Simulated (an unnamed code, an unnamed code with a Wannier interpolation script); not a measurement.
# SiO2 (Cristobalite): quasiparticle bands by Wannier interpolation

Wanted: quasiparticle gap and band widths of SiO2 (Cristobalite) over the whole zone.

Main program and level: unnamed code; LDA, Wannier functions and G0W0, plane waves, PAW.

Most raw output is cut from this account.

The database entry behind the starting cell lists a temperature of 340 K, so it need not match the best structure at ambient conditions.

### Step 1. The structure

The structure is tetragonal, space group P4_12_12 (No. 92). The conventional cell has a = 4.982 Å, b = 4.982 Å, c = 6.963 Å, α = 90.00°, β = 90.00°, γ = 90.00°. Nearest to Si lie 4 O at 1.60 to 1.61 Å. Nearest to O lie 2 Si at 1.60 to 1.61 Å. Farther neighbours and most contacts between anions are not listed.

Structure file:

```cif
data_structure
_symmetry_space_group_name_H-M 'P 1'
_symmetry_Int_Tables_number 1
_cell_length_a 4.9820
_cell_length_b 4.9820
_cell_length_c 6.9630
_cell_angle_alpha 90.000
_cell_angle_beta 90.000
_cell_angle_gamma 90.000
_cell_volume 172.82
loop_
_atom_site_label
_atom_site_type_symbol
_atom_site_fract_x
_atom_site_fract_y
_atom_site_fract_z
_atom_site_occupancy
Si1 Si 0.29897 0.29897 0.00000 1
Si2 Si 0.20103 0.79897 0.25000 1
Si3 Si 0.70103 0.70103 0.50000 1
Si4 Si 0.79897 0.20103 0.75000 1
O5 O 0.23989 0.10347 0.17813 1
O6 O 0.39653 0.73989 0.42813 1
O7 O 0.76011 0.89653 0.67813 1
O8 O 0.60347 0.26011 0.92813 1
O9 O 0.73989 0.39653 0.57187 1
O10 O 0.89653 0.76011 0.32187 1
O11 O 0.26011 0.60347 0.07187 1
O12 O 0.10347 0.23989 0.82187 1
```

The cell and positions come from the Crystallography Open Database and are kept as given unless a step says otherwise. The default PAW set here is soft_2. Its files were made with PBE.

### Step 2. LDA bands

Levels along a band path, at the cheap level, show where the edges lie and whether the meshes to come will hold them.

This step: DFT, LDA, plane waves, PAW.

File input.yaml:

```yaml
crystal:
  lattice:
    - [4.982, 0.0, 0.0]
    - [0.0, 4.982, 0.0]
    - [0.0, 0.0, 6.963]
  atoms:
    - { symbol: Si, position: [0.29897, 0.29897, 0.0] }
    - { symbol: Si, position: [0.20103, 0.79897, 0.25] }
    - { symbol: Si, position: [0.70103, 0.70103, 0.5] }
    - { symbol: Si, position: [0.79897, 0.20103, 0.75] }
    - { symbol: O, position: [0.23989, 0.10347, 0.17813] }
    - { symbol: O, position: [0.39653, 0.73989, 0.42813] }
    - { symbol: O, position: [0.76011, 0.89653, 0.67813] }
    - { symbol: O, position: [0.60347, 0.26011, 0.92813] }
    - { symbol: O, position: [0.73989, 0.39653, 0.57187] }
    - { symbol: O, position: [0.89653, 0.76011, 0.32187] }
    - { symbol: O, position: [0.26011, 0.60347, 0.07187] }
    - { symbol: O, position: [0.10347, 0.23989, 0.82187] }
kpoints:
  mp_grid: { grid: [4, 4, 2] }
  band_path:
    path:
      - [[0.0, 0.0, 0.0], [0.0, 0.5, 0.0], [0.5, 0.5, 0.0], [0.0, 0.0, 0.0], [0.0, 0.0, 0.5], [0.0, 0.5, 0.5], [0.5, 0.5, 0.5], [0.0, 0.0, 0.5]]
      - [[0.0, 0.5, 0.0], [0.0, 0.5, 0.5]]
      - [[0.5, 0.5, 0.0], [0.5, 0.5, 0.5]]
    npoints: 10
hamiltonian:
  xc: lda
scf:
  occupations: { method: fermi_dirac, width: 0.02 }
  n_extra_bands: 91
output:
  eigenvalues: true
  fatbands: true
  write_density: true
  write_potential: true
  elf: true
  volumetric_format: npy
```

Started as:

```
$ dft run input.yaml --threads 3 --pin off --max-ram 92160MiB --backend cuda --events-out ev --progress --plain --runs-dir out --devices 1 --max-vram 13GiB  # rebuilt from the run's record
```

Run time: 21 s. Hardware: 1 × NVIDIA H100 80GB HBM3 (shared by 6 runs) with 3 threads of AMD EPYC 7R13 (Zen 3), shared host; peak memory 1 GiB; 21 s of CPU time.

This step gave:

```
filled bands         : 32
gap                  : 5.517 eV
valence top at       : Γ
conduction bottom at : Γ
least direct gap     : 5.517 eV
```

The gap is direct, at Γ.

The electronic bands at the labelled points (eV, zero at the top of the highest nominally filled band):

```csv
point,band 29,band 30,band 31,band 32,band 33,band 34,band 35,band 36
Γ,-0.67,-0.27,-0.27,0.00,5.52,8.60,8.60,9.03
halfway,-0.73,-0.48,-0.33,-0.19,6.14,8.74,8.77,9.07
X,-0.66,-0.66,-0.47,-0.47,7.55,7.55,9.03,9.03
halfway,-0.66,-0.66,-0.56,-0.56,7.92,7.92,8.89,8.89
M,-0.61,-0.61,-0.56,-0.56,8.51,8.51,8.67,8.67
halfway,-0.87,-0.57,-0.48,-0.30,6.69,8.63,8.94,9.10
Γ,-0.67,-0.27,-0.27,0.00,5.52,8.60,8.60,9.03
halfway,-0.62,-0.46,-0.30,-0.12,5.86,7.84,8.84,9.19
Z,-0.52,-0.52,-0.40,-0.40,6.75,6.75,9.24,9.24
halfway,-0.76,-0.76,-0.25,-0.25,7.16,7.16,9.10,9.10
R,-0.95,-0.95,-0.17,-0.17,7.94,7.94,8.65,8.65
halfway,-0.92,-0.92,-0.29,-0.29,8.32,8.32,8.82,8.82
A,-0.64,-0.64,-0.64,-0.64,9.01,9.01,9.01,9.01
halfway,-0.82,-0.82,-0.28,-0.28,7.57,7.57,9.23,9.23
Z,-0.52,-0.52,-0.40,-0.40,6.75,6.75,9.24,9.24
jump to X,-0.66,-0.66,-0.47,-0.47,7.55,7.55,9.03,9.03
halfway,-0.86,-0.86,-0.27,-0.27,7.70,7.70,8.90,8.90
R,-0.95,-0.95,-0.17,-0.17,7.94,7.94,8.65,8.65
jump to M,-0.61,-0.61,-0.56,-0.56,8.51,8.51,8.67,8.67
halfway,-0.63,-0.63,-0.59,-0.59,8.67,8.67,8.83,8.83
A,-0.64,-0.64,-0.64,-0.64,9.01,9.01,9.01,9.01
```

ELF in the ac plane at fractional y = 0.240, with atoms of Si and O within 0.2 Å of it. It is the smooth field of the valence electrons, not physical close to the nuclei.

Ten even steps from '_' (0.00) to '@' (0.85), each cell a mean:
```
++####==..==@@@@**%%@@++..::
%%@@@@%%--==%%%%++##@@++::**
%%++##@@++::**%%%%@@@@==--%%
%%++##@@++..--**%%%%++..==@@
@@@@@@@@++____::----....::##
**%%%%##--______::----::..--
..--==--..____..==**%%##==::
______________::++%%%%%%**::
______________--**%%%%%%**--
______________::++##%%##++::
________________::==++==::__
____......________......____
__::++++++--________________
::**%%%%%%**--______________
==##@@@@@@##==..____________
==##@@@@@@##--______________
::++%%@@@@**::..::--::______
..::++**++::::++##%%**::____
..::::......**@@@@@@@@==____
```
Columns run along a (5.0 Å), rows up along c (7.0 Å). Atoms in or near the plane, at fractional coordinates: Si at (0.80, 0.75), O at (0.60, 0.93), O at (0.10, 0.82).

Valence density in the ac plane at fractional y = 0.240, with atoms of Si and O within 0.2 Å of it. It is the smooth field of the valence electrons, not physical close to the nuclei.

Ten steps, logarithmic in the rise over the least value, from '_' (0.0 e/Å³) to '@' (6.5 e/Å³), each cell a mean:
```
--==++==--==**%%@@@@**--::::
**####**====**%%@@@@##==--==
%%@@@@##==--==**%%##**====++
%%@@@@##==::::==++++==--==**
##%%##++::....::------::--++
======--..____..::--==----==
::::....______..::==++++==::
..____________..--==++++==::
______________..::==++==--..
________________..------::..
__________________........__
____________________________
____........________________
__::------::..______________
..--==++++--..______________
..--++****==::..____________
..--++**++==--::....________
..::======------==--::..____
::------::--++**##**==::....
```
Columns run along a (5.0 Å), rows up along c (7.0 Å). Atoms in or near the plane, at fractional coordinates: Si at (0.80, 0.75), O at (0.60, 0.93), O at (0.10, 0.82).

### Step 3. Wannier functions (O:2p Si:3s Si:3p) on 8×8×4

Localised functions give a small Hamiltonian that interpolates between mesh points at no cost.

This step: maximally localised Wannier functions, LDA, plane waves, PAW.

input.yaml, the sections that differ from step 2:

```yaml
kpoints:
  mp_grid: { grid: [4, 4, 2] }
scf:
  occupations: { method: fixed }
  n_extra_bands: 91
output:
  wannier:
    kmesh: [8, 8, 4]
    projections:
      - { species: O, l: p, shell: 2 }
      - { species: Si, l: s, shell: 3 }
      - { species: Si, l: p, shell: 3 }
    minimise: true
    write_hr: true
    seedname: w
    conv_tol: 1.0e-07
    max_iter: 4000
    disentanglement:
      window: [-2.43, 17.6]
      frozen_window: [-2.43, 9.53]
      conv_tol: 1.0e-08
# crystal, hamiltonian: as in step 2
```

The job ended after 32 s (1 × NVIDIA H100 80GB HBM3 (shared by 6 runs) with 3 threads; peak memory 1.4 GiB; 29 s of CPU time).

w.win, one line in 2:

```text
! dft wannier90 interface
! states of the run's bands (counted from 1): 1-60
num_wann  = 40
conv_tol = 1e-7
dis_win_min = -2.43
dis_froz_min = -2.43
dis_num_iter = 10000
guiding_centres = true

Ang
                      0.0                    4.982                      0.0
end unit_cell_cart
begin atoms_frac
Si                   0.20103                  0.79897                     0.25
Si                   0.79897                  0.20103                     0.75
O                    0.39653                  0.73989                  0.42813
O                    0.60347                  0.26011                  0.92813
O                    0.89653                  0.76011                  0.32187
O                    0.10347                  0.23989                  0.82187
```

This step gave:

```yaml
gauge_invariant_spread: 76.07 Å²
diagonal_spread: 0.07564 Å²
off_diagonal_spread: 10.59 Å²
total_spread: 86.74 Å²
least_projectability: 3.60e-7
localisation_steps: 65
disentanglement_steps: 321
r_m_s_interpolation_error: 3.00e-4 eV
r_m_s_error_near_the_gap: 2.90e-4 eV
```

Near the gap the model misses directly solved bands by 0.3 meV r.m.s. and by 3 meV at most in the window tested. This tests the starting bands, not the corrections carried with them.

Wannier functions, by row:

```csv
function,x (Å),y (Å),z (Å),spread (Å²),nearest atom,distance (Å)
1,1.22,0.501,1.246,0.951,O5,0.03
2,1.174,0.489,1.22,1.023,O5,0.04
3,2.265,1.05,2.763,4.631,O5,1.936
4,1.99,3.711,2.987,0.951,O6,0.03
5,1.05,2.265,4.2,4.631,O12,1.936
6,2.002,3.665,2.96,1.023,O6,0.04
7,3.762,4.481,4.728,0.951,O7,0.03
8,3.808,4.493,4.701,1.023,O7,0.04
9,2.717,3.932,6.245,4.631,O7,1.936
10,2.992,1.271,6.469,0.951,O8,0.03
11,3.932,2.717,7.681,4.631,O10,1.936
12,2.98,1.317,6.442,1.023,O8,0.04
13,3.711,1.99,3.976,0.951,O9,0.03
14,3.665,2.002,4.003,1.023,O9,0.04
15,4.756,1.441,2.459,4.631,O9,1.936
16,4.481,3.762,2.235,0.951,O10,0.03
17,3.541,5.208,1.022,4.631,O8,1.936
18,4.493,3.808,2.262,1.023,O10,0.04
19,1.271,2.992,0.494,0.951,O11,0.03
20,1.317,2.98,0.521,1.023,O11,0.04
21,0.226,3.541,-1.022,4.631,O11,1.936
22,0.501,1.22,5.717,0.951,O12,0.03
23,1.441,-0.226,4.504,4.631,O6,1.936
24,0.489,1.174,5.743,1.023,O12,0.04
25,1.599,2.1,-0.678,2.131,Si1,0.919
26,0.892,4.591,2.419,2.131,Si2,0.919
27,3.383,2.882,2.803,2.131,Si3,0.919
28,4.09,0.391,5.9,2.131,Si4,0.919
29,2.1,1.599,0.678,2.131,Si1,0.919
30,0.637,1.575,0.317,2.106,Si1,0.913
31,1.575,0.637,-0.317,2.106,Si1,0.913
32,0.391,4.09,1.063,2.131,Si2,0.919
33,1.854,4.066,1.424,2.106,Si2,0.913
34,0.916,3.128,2.057,2.106,Si2,0.913
35,2.882,3.383,4.16,2.131,Si3,0.919
36,4.345,3.407,3.798,2.106,Si3,0.913
37,3.407,4.345,3.165,2.106,Si3,0.913
38,4.591,0.892,4.544,2.131,Si4,0.919
39,3.128,0.916,4.906,2.106,Si4,0.913
40,4.066,1.854,5.539,2.106,Si4,0.913
```

Frozen up to 8.52 eV; above it the model need not follow the bands. The electronic bands at the labelled points (eV, zero at the valence-band top):

```csv
point,band 29,band 30,band 31,band 32,band 33,band 34,band 35,band 36
Γ,-0.67,-0.27,-0.27,0.00,5.52,8.60,8.60,9.03
halfway,-0.73,-0.48,-0.33,-0.19,6.14,8.74,8.78,9.07
X,-0.66,-0.66,-0.47,-0.47,7.55,7.55,9.03,9.03
halfway,-0.66,-0.66,-0.56,-0.56,7.92,7.92,8.89,8.89
M,-0.61,-0.61,-0.56,-0.56,8.51,8.51,8.67,8.67
halfway,-0.87,-0.57,-0.48,-0.30,6.69,8.63,8.95,9.10
Γ,-0.67,-0.27,-0.27,0.00,5.52,8.60,8.60,9.03
halfway,-0.62,-0.46,-0.30,-0.12,5.86,7.84,8.84,9.19
Z,-0.52,-0.52,-0.40,-0.40,6.75,6.75,9.24,9.24
halfway,-0.76,-0.76,-0.25,-0.25,7.16,7.16,9.11,9.11
R,-0.95,-0.95,-0.17,-0.17,7.94,7.94,8.65,8.65
halfway,-0.92,-0.92,-0.29,-0.29,8.32,8.32,8.82,8.82
A,-0.64,-0.64,-0.64,-0.64,9.01,9.01,9.01,9.01
halfway,-0.82,-0.82,-0.28,-0.28,7.57,7.57,9.24,9.24
Z,-0.52,-0.52,-0.40,-0.40,6.75,6.75,9.24,9.24
jump to X,-0.66,-0.66,-0.47,-0.47,7.55,7.55,9.03,9.03
halfway,-0.86,-0.86,-0.27,-0.27,7.70,7.70,8.91,8.91
R,-0.95,-0.95,-0.17,-0.17,7.94,7.94,8.65,8.65
jump to M,-0.61,-0.61,-0.56,-0.56,8.51,8.51,8.67,8.67
halfway,-0.63,-0.63,-0.59,-0.59,8.67,8.67,8.83,8.83
A,-0.64,-0.64,-0.64,-0.64,9.01,9.01,9.01,9.01
```

The same for Kohn-Sham, solved directly:

```csv
point,band 29,band 30,band 31,band 32,band 33,band 34,band 35,band 36
Γ,-0.67,-0.27,-0.27,0.00,5.52,8.60,8.60,9.03
X,-0.66,-0.66,-0.47,-0.47,7.55,7.55,9.03,9.03
M,-0.61,-0.61,-0.56,-0.56,8.51,8.51,8.67,8.67
Γ,-0.67,-0.27,-0.27,0.00,5.52,8.60,8.60,9.03
Z,-0.52,-0.52,-0.40,-0.40,6.75,6.75,9.24,9.24
R,-0.95,-0.95,-0.17,-0.17,7.94,7.94,8.65,8.65
A,-0.64,-0.64,-0.64,-0.64,9.01,9.01,9.01,9.01
Z,-0.52,-0.52,-0.40,-0.40,6.75,6.75,9.24,9.24
X,-0.66,-0.66,-0.47,-0.47,7.55,7.55,9.03,9.03
R,-0.95,-0.95,-0.17,-0.17,7.94,7.94,8.65,8.65
M,-0.61,-0.61,-0.56,-0.56,8.51,8.51,8.67,8.67
A,-0.64,-0.64,-0.64,-0.64,9.01,9.01,9.01,9.01
```

(Part 1 of 2 ends here.)

[Paths, hosts, dates, memory and timing lines, banners, echoed tables and standing remarks are left out of the program output.]

[Logs are printed without paths, hosts, clocks, repeated set-up lines and the standing remarks that a program may print on its own settings, such as how far it seeks lower states.]

[Runs of the session that timed out or met a known fault of the program may be left out.]

[Hosts, paths, dates, database ids (printed as entryN), source tags and the programs' standing remarks are cut or masked in the printed files.]
